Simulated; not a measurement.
(3,3) C nanotube, Au placed on top of one C: transmission against energy.

Level of theory: DFT PBE, plane waves, PAW; transmission of a junction in a wire. Settings: cutoff 350 eV, 1×1×4 k-mesh, Fermi-Dirac occupations, smearing width 0.05 eV, defect Au placed on top of one C, PAW set soft 2. The program's warnings: cutoff below recommended and xc potential rough in thin density. The largest term of its error estimate for the conductance is 5 %. Spin-orbit coupling is left out.

Transmission, one spin against energy, zero at the Fermi level:

| energy (eV) | transmission, one spin |
| --- | --- |
| -1.26 | 1.70 |
| -1.16 | 1.70 |
| -1.01 | 1.68 |
| -0.91 | 1.64 |
| -0.77 | 1.56 |
| -0.67 | 1.47 |
| -0.53 | 1.32 |
| -0.42 | 1.19 |
| -0.32 | 1.06 |
| -0.17 | 1.00 |
| -0.07 | 1.11 |
| 0.00 | 1.23 |
| 0.07 | 1.39 |
| 0.17 | 1.58 |
| 0.32 | 1.76 |
| 0.42 | 1.84 |
| 0.53 | 1.90 |
| 0.67 | 1.95 |
| 0.77 | 3.72 |
| 0.91 | 4.98 |
| 0.94 | 5.09 |
| 1.01 | 5.13 |
| 1.12 | 5.54 |
| 1.16 | 4.10 |
| 1.26 | 4.77 |

What does this show?

Each channel passes at most one electron wave, so a value between whole numbers means that at least one channel is partly reflected. The transmission at the Fermi level comes to 1.23.

Cost of the run (SCF, transmission and DOS, PBE, AuC108, 109 atoms, k-mesh 1×1×4, cutoff 350 eV): 27 min of wall time on 4 threads of Arm Neoverse V1, shared host.

[Hosts, paths, dates, database ids (printed as entryN), source tags and the programs' standing remarks are cut or masked in the printed files.]
